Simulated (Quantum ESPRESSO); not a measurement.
# 1T-PtSSe, 2 layers, AA stacking: a series in the field along the normal, part 3 of 4

Wanted: a table for 1T-PtSSe, 2 layers, AA stacking against the field along the normal, and what can be fitted to it.

Quantum ESPRESSO 7.5; plane-wave DFT, PBE, GBRV ultrasoft pseudopotentials.

So far. Step 2 (Variable-cell relaxation of the reference):  The last row is no step: it is a fresh SCF in the final cell with a new plane-wave basis, +0 meV from the row before.

## (5) Band structure, 0 V/Å

Bands along a path place the edges.

m0.bands.in

```
&control
  prefix = 'm0.bands'
  outdir = './out'
  pseudo_dir = './pseudo'
  calculation = 'bands'
  tefield = .true.
  dipfield = .true.
/
&system
  ibrav = 0
  nat = 6
  ntyp = 3
  ecutwfc = 40
  ecutrho = 200
  occupations = 'smearing'
  smearing = 'fd'
  degauss = 0.002
  edir = 3
  emaxpos = 0.97
  eopreg = 0.04
  eamp = 0.0
  nbnd = 34
/
&electrons
  conv_thr = 1e-07
  mixing_beta = 0.4
  electron_maxstep = 120
  mixing_mode = 'local-TF'
/
ATOMIC_SPECIES
  Se  78.9710  se_pbe_v1.uspp.F.UPF
  Pt  195.0840  pt_pbe_v1.4.uspp.F.UPF
  S   32.0600  s_pbe_v1.4.uspp.F.UPF
CELL_PARAMETERS angstrom
  3.64745063900000 0.00000000000000 0.00000000000000
  -1.82372531900000 3.15878491200000 0.00000000000000
  0.00000000000000 0.00000000000000 24.44481529400000
ATOMIC_POSITIONS crystal
  Se  0.666666666700 0.333333333300 0.349423112100
  Pt  0.000000000000 0.000000000000 0.404610388400
  S   0.333333333300 0.666666666700 0.453220490700
  Se  0.666666666700 0.333333333300 0.549723202600
  Pt  0.000000000000 0.000000000000 0.603482801200
  S   0.333333333300 0.666666666700 0.653185158700
K_POINTS crystal_b
4
  0.0000000000 0.0000000000 0.0000000000 10
  0.5000000000 0.0000000000 0.0000000000 10
  0.3333333333 0.3333333333 0.0000000000 10
  0.0000000000 0.0000000000 0.0000000000 1
```

The run is started by

```
$ cp -r out/m0.scf.save out/m0.bands.save
$ cp out/m0.scf.xml out/m0.bands.xml
$ OMP_NUM_THREADS=1 mpirun -n 4 pw.x -nk 4 -in m0.bands.in > m0.bands.out
```

Output:

```text
[banner, memory and clock lines left out]
Program PWSCF v.7.5 starts

          URL

     Presently no symmetry can be used with electric field

     Atomic positions and unit cell read from directory:
     ./out/m0.bands.save/

     G-vector sticks info

     bravais-lattice index     =            0
     lattice parameter (alat)  =       6.8927  a.u.
     unit-cell volume          =    1900.6093 (a.u.)^3
     number of atoms/cell      =            6
     number of atomic types    =            3
     number of electrons       =        56.00
     number of Kohn-Sham states=           34
     kinetic-energy cutoff     =      40.0000  Ry
     charge density cutoff     =     200.0000  Ry
     Exchange-correlation=  SLA  PW   PBX  PBC
                           (   1   4   3   4   0   0   0)

     celldm(1)=   6.892683  celldm(2)=   0.000000  celldm(3)=   0.000000
     celldm(4)=   0.000000  celldm(5)=   0.000000  celldm(6)=   0.000000

     crystal axes: (cart. coord. in units of alat)
               a(1) = (   1.000000   0.000000   0.000000 )
               a(2) = (  -0.500000   0.866025   0.000000 )
               a(3) = (   0.000000   0.000000   6.701891 )

     reciprocal axes: (cart. coord. in units 2 pi/alat)
               b(1) = (  1.000000  0.577350 -0.000000 )
               b(2) = (  0.000000  1.154701  0.000000 )
               b(3) = (  0.000000 -0.000000  0.149212 )

     PseudoPot. # 1 for Se read from file:
     ./pseudo/se_pbe_v1.uspp.F.UPF
     Pseudo is Ultrasoft + core correction, Zval =  6.0
     Generated by new atomic code, or converted to UPF format
     Using radial grid of  877 points,  6 beta functions with:
                l(1) =   0
                l(2) =   0
                l(3) =   1
                l(4) =   1
                l(5) =   2
                l(6) =   2
     Q(r) pseudized with  8 coefficients,  rinner =    1.300   1.300   1.300
                                                       1.300   1.300

     PseudoPot. # 2 for Pt read from file:
     ./pseudo/pt_pbe_v1.4.uspp.F.UPF
     Pseudo is Ultrasoft + core correction, Zval = 16.0
     Generated by new atomic code, or converted to UPF format
     Using radial grid of  985 points,  6 beta functions with:
                l(1) =   0
                l(2) =   0
                l(3) =   1
                l(4) =   1
                l(5) =   2
                l(6) =   2
     Q(r) pseudized with  8 coefficients,  rinner =    1.300   1.300   1.300
                                                       1.300   1.300

     PseudoPot. # 3 for S  read from file:
     ./pseudo/s_pbe_v1.4.uspp.F.UPF
     Pseudo is Ultrasoft + core correction, Zval =  6.0
     Generated by new atomic code, or converted to UPF format
     Using radial grid of  907 points,  6 beta functions with:
                l(1) =   0
                l(2) =   0
                l(3) =   1
                l(4) =   1
                l(5) =   2
                l(6) =   2
     Q(r) pseudized with  8 coefficients,  rinner =    1.300   1.300   1.300
                                                       1.300   1.300

     atomic species   valence    mass     pseudopotential
     Se                6.00    78.97100     Se( 1.00)
     Pt               16.00   195.08400     Pt( 1.00)
     S                 6.00    32.06000     S ( 1.00)

     No symmetry found

   Cartesian axes

     site n.     atom                  positions (alat units)
         1        Se     tau(   1) = (   0.5000000   0.2886751   2.3417955  )
         2        Pt     tau(   2) = (   0.0000000   0.0000000   2.7116546  )
         3        S      tau(   3) = (   0.0000000   0.5773503   3.0374342  )
         4        Se     tau(   4) = (   0.5000000   0.2886751   3.6841848  )
         5        Pt     tau(   5) = (   0.0000000   0.0000000   4.0444757  )
         6        S      tau(   6) = (   0.0000000   0.5773503   4.3775755  )

     number of k points=    31  Fermi-Dirac smearing, width (Ry)=  0.0020
                       cart. coord. in units 2pi/alat
        k(    1) = (   0.0000000   0.0000000   0.0000000), wk =   0.0645161
        k(    2) = (   0.0500000   0.0288675   0.0000000), wk =   0.0645161
        k(    3) = (   0.1000000   0.0577350   0.0000000), wk =   0.0645161
        k(    4) = (   0.1500000   0.0866025   0.0000000), wk =   0.0645161
        k(    5) = (   0.2000000   0.1154701   0.0000000), wk =   0.0645161
        k(    6) = (   0.2500000   0.1443376   0.0000000), wk =   0.0645161
        k(    7) = (   0.3000000   0.1732051   0.0000000), wk =   0.0645161
        k(    8) = (   0.3500000   0.2020726   0.0000000), wk =   0.0645161
        k(    9) = (   0.4000000   0.2309401   0.0000000), wk =   0.0645161
        k(   10) = (   0.4500000   0.2598076   0.0000000), wk =   0.0645161
        k(   11) = (   0.5000000   0.2886751   0.0000000), wk =   0.0645161
        k(   12) = (   0.4833333   0.3175426   0.0000000), wk =   0.0645161
        k(   13) = (   0.4666667   0.3464102   0.0000000), wk =   0.0645161
        k(   14) = (   0.4500000   0.3752777   0.0000000), wk =   0.0645161
        k(   15) = (   0.4333333   0.4041452   0.0000000), wk =   0.0645161
        k(   16) = (   0.4166667   0.4330127   0.0000000), wk =   0.0645161
        k(   17) = (   0.4000000   0.4618802   0.0000000), wk =   0.0645161
        k(   18) = (   0.3833333   0.4907477   0.0000000), wk =   0.0645161
        k(   19) = (   0.3666667   0.5196152   0.0000000), wk =   0.0645161
        k(   20) = (   0.3500000   0.5484828   0.0000000), wk =   0.0645161
        k(   21) = (   0.3333333   0.5773503   0.0000000), wk =   0.0645161
        k(   22) = (   0.3000000   0.5196152   0.0000000), wk =   0.0645161
        k(   23) = (   0.2666667   0.4618802   0.0000000), wk =   0.0645161
        k(   24) = (   0.2333333   0.4041452   0.0000000), wk =   0.0645161
        k(   25) = (   0.2000000   0.3464102   0.0000000), wk =   0.0645161
        k(   26) = (   0.1666667   0.2886751   0.0000000), wk =   0.0645161
        k(   27) = (   0.1333333   0.2309401   0.0000000), wk =   0.0645161
        k(   28) = (   0.1000000   0.1732051   0.0000000), wk =   0.0645161
        k(   29) = (   0.0666667   0.1154701   0.0000000), wk =   0.0645161
        k(   30) = (   0.0333333   0.0577350   0.0000000), wk =   0.0645161
        k(   31) = (   0.0000000   0.0000000   0.0000000), wk =   0.0645161

     Dense  grid:    90843 G-vectors     FFT dimensions: (  32,  32, 216)

     Smooth grid:    64853 G-vectors     FFT dimensions: (  27,  27, 192)

     The potential is recalculated from file :
     ./out/m0.bands.save/charge-density

     negative rho (up, down):  3.438E-01 0.000E+00

[...]
-52.4136 -52.4023 -52.3248 -52.0442 -52.0328 -51.9513 -12.2371 -12.0804
   -11.8258 -11.3306  -5.9698  -5.5619  -4.4874  -4.0682  -4.0335  -3.6989
    -3.1009  -2.7028  -1.9293  -1.9261  -1.7976  -1.7107  -1.5079  -1.5035
    -1.3514  -1.1296  -0.9354  -0.1527   2.7387   2.9253   3.3925   3.7600
     5.6588   6.1123

          k = 0.4833 0.3175 0.0000 (  8138 PWs)   bands (ev):

   -52.4136 -52.4024 -52.3248 -52.0441 -52.0329 -51.9513 -12.2319 -12.0778
   -11.8254 -11.3297  -5.9577  -5.5517  -4.5039  -4.0927  -3.9967  -3.6909
    -3.1011  -2.7088  -2.0320  -1.9082  -1.8297  -1.7843  -1.5255  -1.4153
    -1.3500  -1.2304  -0.7538  -0.1454   2.7169   2.8994   3.3916   3.7158
     5.6967   6.1580

          k = 0.4667 0.3464 0.0000 (  8135 PWs)   bands (ev):

   -52.4134 -52.4027 -52.3248 -52.0440 -52.0332 -51.9512 -12.2165 -12.0704
   -11.8244 -11.3269  -5.9216  -5.5215  -4.5451  -4.1308  -3.9273  -3.6699
    -3.1048  -2.7339  -2.2616  -1.9380  -1.9348  -1.8011  -1.5680  -1.4728
    -1.3325  -1.1042  -0.5195  -0.1247   2.6568   2.8291   3.3730   3.6154
     5.8023   6.2778

          k = 0.4500 0.3753 0.0000 (  8133 PWs)   bands (ev):

   -52.4132 -52.4032 -52.3248 -52.0437 -52.0337 -51.9512 -12.1916 -12.0589
   -11.8231 -11.3222  -5.8622  -5.4716  -4.5965  -4.1742  -3.8455  -3.6412
    -3.1220  -2.8115  -2.5008  -2.1146  -1.9838  -1.8232  -1.6290  -1.4373
    -1.2786  -0.9649  -0.3268  -0.0891   2.5784   2.7199   3.2909   3.5428
     5.9565   6.4296

          k = 0.4333 0.4041 0.0000 (  8127 PWs)   bands (ev):

   -52.4128 -52.4039 -52.3247 -52.0434 -52.0344 -51.9512 -12.1587 -12.0446
   -11.8218 -11.3151  -5.7805  -5.4027  -4.6482  -4.2184  -3.7807  -3.6050
    -3.1714  -2.9904  -2.6315  -2.3448  -2.0314  -1.8033  -1.6570  -1.4207
    -1.1750  -0.8620  -0.2188  -0.0214   2.5075   2.5703   3.1645   3.5192
     6.1320   6.5824

          k = 0.4167 0.4330 0.0000 (  8133 PWs)   bands (ev):

   -52.4124 -52.4047 -52.3247 -52.0429 -52.0352 -51.9511 -12.1198 -12.0287
   -11.8214 -11.3057  -5.6786  -5.3161  -4.6948  -4.2595  -3.8033  -3.5513
    -3.2714  -3.1708  -2.6900  -2.5232  -2.0830  -1.7814  -1.6850  -1.4015
    -1.0523  -0.7892  -0.1953   0.0656   2.3748   2.4746   3.0561   3.5035
     6.2827   6.7488

          k = 0.4000 0.4619 0.0000 (  8135 PWs)   bands (ev):

   -52.4119 -52.4056 -52.3246 -52.0424 -52.0361 -51.9511 -12.0775 -12.0123
   -11.8229 -11.2942  -5.5595  -5.2133  -4.7338  -4.2958  -3.9543  -3.5787
    -3.3400  -3.2360  -2.7436  -2.6042  -2.1405  -1.8141  -1.6884  -1.3653
    -0.9349  -0.7311  -0.2099   0.1272   2.1860   2.4500   2.9872   3.4797
     6.3651   6.9571

          k = 0.3833 0.4907 0.0000 (  8121 PWs)   bands (ev):

   -52.4113 -52.4065 -52.3246 -52.0418 -52.0370 -51.9510 -12.0363 -11.9950
   -11.8275 -11.2817  -5.4287  -5.0971  -4.7645  -4.3294  -4.1694  -3.7725
    -3.2877  -3.1973  -2.7973  -2.6138  -2.2032  -1.8977  -1.6829  -1.3126
    -0.8440  -0.6680  -0.2379   0.1505   2.0218   2.4269   2.9640   3.4461
     6.3875   7.1891

          k = 0.3667 0.5196 0.0000 (  8127 PWs)   bands (ev):

   -52.4106 -52.4074 -52.3246 -52.0411 -52.0379 -51.9510 -12.0062 -11.9711
   -11.8363 -11.2699  -5.2964  -4.9728  -4.7885  -4.3884  -4.3594  -3.9757
    -3.2409  -3.1021  -2.8316  -2.5973  -2.2686  -1.9990  -1.6893  -1.2570
    -0.7845  -0.6032  -0.2614   0.1395   1.9036   2.3941   2.9799   3.4078
     6.3815   7.3978

          k = 0.3500 0.5485 0.0000 (  8125 PWs)   bands (ev):

   -52.4099 -52.4083 -52.3246 -52.0405 -52.0388 -51.9510 -11.9924 -11.9412
   -11.8490 -11.2610  -5.1842  -4.8617  -4.8057  -4.5251  -4.4410  -4.1083
    -3.2060  -3.0256  -2.8335  -2.5750  -2.3298  -2.0880  -1.7015  -1.2156
    -0.7419  -0.5722  -0.2597   0.1076   1.8386   2.3617   3.0099   3.3758
     6.3701   7.5368

          k = 0.3333 0.5774 0.0000 (  8121 PWs)   bands (ev):

   -52.4092 -52.4091 -52.3245 -52.0399 -52.0395 -51.9510 -11.9883 -11.9251
   -11.8576 -11.2575  -5.1366  -4.8436  -4.7819  -4.5575  -4.5102  -4.1453
    -3.1916  -3.0042  -2.8180  -2.5633  -2.3606  -2.1259  -1.7080  -1.2007
    -0.7206  -0.5742  -0.2464   0.0862   1.8202   2.3474   3.0241   3.3637
     6.3650   7.5812

          k = 0.3000 0.5196 0.0000 (  8145 PWs)   bands (ev):

   -52.4104 -52.4076 -52.3246 -52.0409 -52.0381 -51.9510 -12.0230 -11.9728
   -11.8311 -11.2735  -5.2300  -4.9065  -4.8098  -4.4740  -4.3308  -4.0429
    -3.2570  -3.0551  -2.9150  -2.5998  -2.2441  -1.9595  -1.6703  -1.2413
    -0.8137  -0.5518  -0.3049   0.1985   1.8573   2.4144   2.9846   3.3820
     6.3872   7.4841

          k = 0.2667 0.4619 0.0000 (  8145 PWs)   bands (ev):

   -52.4109 -52.4059 -52.3247 -52.0415 -52.0364 -51.9512 -12.1790 -12.0266
   -11.8112 -11.3138  -5.2701  -4.9492  -4.7921  -4.3355  -4.2005  -3.8228
    -3.3893  -3.2303  -2.9760  -2.6813  -1.9978  -1.6174  -1.5703  -1.2689
    -0.9475  -0.6504  -0.2151   0.4049   1.9179   2.5337   2.9747   3.3398
     6.4428   7.3616

          k = 0.2333 0.4041 0.0000 (  8143 PWs)   bands (ev):

   -52.4105 -52.4044 -52.3249 -52.0411 -52.0349 -51.9514 -12.4156 -12.1344
   -11.8122 -11.3458  -5.1725  -4.9074  -4.7170  -4.3048  -4.1502  -3.7006
    -3.4676  -3.3952  -2.9757  -2.7587  -1.7951  -1.4317  -1.3836  -1.1979
    -0.8472  -0.5779  -0.0489   0.5988   2.0046   2.5375   2.9796   3.2743
     6.5198   7.3066

          k = 0.2000 0.3464 0.0000 (  8111 PWs)   bands (ev):

   -52.4092 -52.4029 -52.3252 -52.0398 -52.0334 -51.9517 -12.6997 -12.3206
   -11.8213 -11.3411  -5.0393  -4.8968  -4.4931  -4.3775  -4.1405  -3.7190
    -3.5394  -3.4025  -2.9576  -2.8079  -1.8138  -1.4258  -1.1347  -0.8329
    -0.4789  -0.2698   0.1282   0.7513   2.1444   2.4143   2.8045   3.3382
     6.6233   7.1294

          k = 0.1667 0.2887 0.0000 (  8119 PWs)   bands (ev):

   -52.4073 -52.4016 -52.3256 -52.0378 -52.0321 -51.9521 -12.9978 -12.5589
   -11.8299 -11.3041  -5.0902  -4.7439  -4.5909  -4.2932  -4.0983  -3.7710
    -3.5061  -3.2936  -2.8703  -2.8573  -1.8319  -1.4443  -0.7245  -0.4207
    -0.1130   0.0095   0.3971   0.8701   2.1425   2.3543   2.7791   3.3281
     6.5558   6.8759

          k = 0.1333 0.2309 0.0000 (  8099 PWs)   bands (ev):

   -52.4049 -52.4005 -52.3260 -52.0354 -52.0310 -51.9525 -13.2793 -12.8065
   -11.8374 -11.2511  -5.1387  -4.7711  -4.7162  -4.3217  -4.1952  -3.7446
    -3.2325  -3.1198  -2.7842  -2.7048  -1.7590  -1.3736  -0.3037  -0.1763
    -0.0518   0.3558   0.6586   1.0290   1.9850   2.6363   2.9091   3.2408
     6.1620   6.9345

          k = 0.1000 0.1732 0.0000 (  8065 PWs)   bands (ev):

   -52.4025 -52.3996 -52.3263 -52.0330 -52.0301 -51.9528 -13.5203 -13.0287
   -11.8446 -11.1960  -5.1481  -4.9075  -4.8031  -4.4157  -4.3677  -3.8020
    -2.9150  -2.8939  -2.5196  -2.5052  -1.5700  -1.1863  -0.2767  -0.0726
     0.0916   0.5357   0.7314   1.2800   2.2111   2.9034   2.9813   3.3602
     5.7989   6.6118

          k = 0.0667 0.1155 0.0000 (  8039 PWs)   bands (ev):

   -52.4004 -52.3990 -52.3266 -52.0309 -52.0295 -51.9531 -13.7035 -13.2020
   -11.8511 -11.1494  -5.1427  -4.9894  -4.8989  -4.5126  -4.5009  -3.9326
    -2.6943  -2.6600  -2.3140  -2.2788  -1.2611  -0.9119  -0.4434   0.0107
     0.1486   0.5893   0.6943   1.4521   2.6501   2.9432   3.3214   3.6382
     5.4968   6.2855

          k = 0.0333 0.0577 0.0000 (  8003 PWs)   bands (ev):

   -52.3990 -52.3986 -52.3268 -52.0294 -52.0291 -51.9533 -13.8177 -13.3113
   -11.8558 -11.1184  -5.1618  -4.9987  -4.9664  -4.5785  -4.5744  -4.0420
    -2.5492  -2.5320  -2.1716  -2.1542  -0.9742  -0.8491  -0.2751   0.0841
     0.1198   0.5874   0.6244   1.3262   3.0425   3.1867   3.6850   3.8414
     5.2750   5.9616

          k = 0.0000 0.0000 0.0000 (  8031 PWs)   bands (ev):

   -52.3985 -52.3985 -52.3269 -52.0290 -52.0290 -51.9534 -13.8565 -13.3487
   -11.8575 -11.1076  -5.1761  -4.9903  -4.9903  -4.5988  -4.5988  -4.0838
    -2.4958  -2.4958  -2.1184  -2.1184  -0.9474  -0.8089  -0.0293   0.0962
     0.0962   0.5765   0.5765   1.1832   3.2651   3.2651   3.9007   3.9007
     5.1875   5.7679

     XML data file, pseudopotentials, collected wavefunctions

                                        0.00s GPU  (     555 calls)
[key lines of the parts left out:]
Dipole field         -0.0009 Ry au,
```

The job ended after 2.5 min (4 MPI ranks of Arm Neoverse N1, shared host; peak memory 0.45 GiB; 10 min of CPU time).

This step gave:

* valence top, on the run's zero: 1.452 eV
* gap by band count: 0.3681 eV

Band numbers count within the set of bands kept for display. The electronic bands at the labelled points (eV, zero at the highest filled level of the SCF mesh; v1 is the highest filled band, c1 the lowest empty one):

| point | v4 | v3 | v2 | v1 | c1 | c2 | c3 | c4 |
| --- | --- | --- | --- | --- | --- | --- | --- | --- |
| Γ | -1.31 | -0.83 | -0.83 | -0.23 | 1.85 | 1.85 | 2.49 | 2.49 |
| halfway | -1.57 | -1.13 | -1.05 | -0.56 | 0.49 | 1.38 | 1.52 | 2.14 |
| M | -2.76 | -2.54 | -2.35 | -1.56 | 1.33 | 1.51 | 1.98 | 2.35 |
| halfway | -2.46 | -2.20 | -1.61 | -1.35 | 0.96 | 1.06 | 1.65 | 2.09 |
| K | -2.13 | -1.99 | -1.66 | -1.32 | 0.41 | 0.94 | 1.61 | 1.95 |
| halfway | -1.52 | -1.40 | -1.01 | -0.54 | 0.73 | 0.94 | 1.37 | 1.92 |
| Γ | -1.31 | -0.83 | -0.83 | -0.23 | 1.85 | 1.85 | 2.49 | 2.49 |

Along this path the valence top lies between K and Γ and the conduction bottom at K.

## (6) SCF with pw.x, 0.05 V/Å

m1.scf.in

```
&control
  prefix = 'm1.scf'
  outdir = './out'
  pseudo_dir = './pseudo'
  calculation = 'scf'
  tprnfor = .true.
  tefield = .true.
  dipfield = .true.
/
&system
  ibrav = 0
  nat = 6
  ntyp = 3
  ecutwfc = 40
  ecutrho = 200
  occupations = 'smearing'
  smearing = 'fd'
  degauss = 0.002
  edir = 3
  emaxpos = 0.97
  eopreg = 0.04
  eamp = 0.00097235
  nbnd = 34
/
&electrons
  conv_thr = 1e-09
  mixing_beta = 0.4
  electron_maxstep = 120
  mixing_mode = 'plain'
  startingpot = 'file'
/
ATOMIC_SPECIES
  Se  78.9710  se_pbe_v1.uspp.F.UPF
  Pt  195.0840  pt_pbe_v1.4.uspp.F.UPF
  S   32.0600  s_pbe_v1.4.uspp.F.UPF
CELL_PARAMETERS angstrom
  3.64745063900000 0.00000000000000 0.00000000000000
  -1.82372531900000 3.15878491200000 0.00000000000000
  0.00000000000000 0.00000000000000 24.44481529400000
ATOMIC_POSITIONS crystal
  Se  0.666666666700 0.333333333300 0.349423112100
  Pt  0.000000000000 0.000000000000 0.404610388400
  S   0.333333333300 0.666666666700 0.453220490700
  Se  0.666666666700 0.333333333300 0.549723202600
  Pt  0.000000000000 0.000000000000 0.603482801200
  S   0.333333333300 0.666666666700 0.653185158700
K_POINTS automatic
  12 12 1 0 0 0
```

The run is started by

```
$ cp -r out/m0.scf.save out/m1.scf.save
$ OMP_NUM_THREADS=1 mpirun -n 4 pw.x -nk 4 -in m1.scf.in > m1.scf.out
```

Output:

```text
[banner, memory and clock lines left out]
Program PWSCF v.7.5 starts
[...]
number of electrons       =        56.00
     number of Kohn-Sham states=           34
     kinetic-energy cutoff     =      40.0000  Ry
     charge density cutoff     =     200.0000  Ry
[...]
number of k points=    74  Fermi-Dirac smearing, width (Ry)=  0.0020
[...]
Dense  grid:    90843 G-vectors     FFT dimensions: (  32,  32, 216)
[...]
The initial density is read from file :
[...]
negative rho (up, down):  3.438E-01 0.000E+00
[...]
Starting wfcs are   40 randomized atomic wfcs
[...]
negative rho (up, down):  3.439E-01 0.000E+00
[...]
estimated scf accuracy    <       0.01687020 Ry
[...]
negative rho (up, down):  3.439E-01 0.000E+00
[...]
estimated scf accuracy    <       0.74705442 Ry
[...]
negative rho (up, down):  3.439E-01 0.000E+00
[...]
estimated scf accuracy    <       0.00039555 Ry
[...]
negative rho (up, down):  3.439E-01 0.000E+00
[...]
estimated scf accuracy    <       0.00004689 Ry
[...]
negative rho (up, down):  3.439E-01 0.000E+00
[...]
estimated scf accuracy    <       0.00001502 Ry
[...]
negative rho (up, down):  3.438E-01 0.000E+00
[...]
estimated scf accuracy    <       0.00000321 Ry
[...]
negative rho (up, down):  3.438E-01 0.000E+00
[...]
estimated scf accuracy    <       0.00000108 Ry
[...]
negative rho (up, down):  3.438E-01 0.000E+00
[...]
estimated scf accuracy    <       0.00000026 Ry
[...]
negative rho (up, down):  3.438E-01 0.000E+00
[...]
estimated scf accuracy    <       0.00000004 Ry
[...]
negative rho (up, down):  3.438E-01 0.000E+00
[...]
estimated scf accuracy    <          3.0E-09 Ry
[...]
negative rho (up, down):  3.438E-01 0.000E+00
[...]
Computed dipole along edir(3) :
        Dipole               -0.0760 Ry au,         -0.1931 Debye
        Dipole field         -0.0005 Ry au,
        E field amplitude [Ha a.u.]:  9.7235E-04
        Potential amp.        0.1308 Ry
        Total length         44.3462 bohr
[...]
the Fermi energy is     1.6371 ev
!    total energy              =    -556.94266456 Ry
     estimated scf accuracy    <          1.3E-10 Ry
     smearing contrib. (-TS)   =      -0.00000143 Ry
     internal energy E=F+TS    =    -556.94266312 Ry
[...]
one-electron contribution =   -3077.88836184 Ry
     hartree contribution      =    1549.99769437 Ry
     xc contribution           =    -190.03246728 Ry
     ewald contribution        =    1160.98028574 Ry
     electric field correction =       0.00018588 Ry
     convergence has been achieved in  11 iterations
     negative rho (up, down):  3.438E-01 0.000E+00
[...]
Total force =     0.008740     Total SCF correction =     0.000023
[...]
```

Wall time 5.9 min (4 MPI ranks); peak memory 0.96 GiB.

Numbers from this step:

```
free energy                    : -7577.5910 eV
Fermi energy                   : 1.637 eV
dipole along the normal        : -0.04020 e·Å
valence top, on the run's zero : 1.417 eV
gap by band count              : 0.4033 eV
```

[end of part 3 of 4]

[Logs are printed without paths, hosts, clocks, repeated set-up lines and the standing remarks that a program may print on its own settings, such as how far it seeks lower states.]

[Hosts, paths, dates, database ids (printed as entryN), source tags and the programs' standing remarks are cut or masked in the printed files.]

[Maps of the electrostatic potential energy from the unnamed code leave out the sawtooth potential of an applied field or a dipole correction, so their vacuum need not be flat; planar profiles and work functions include it.]
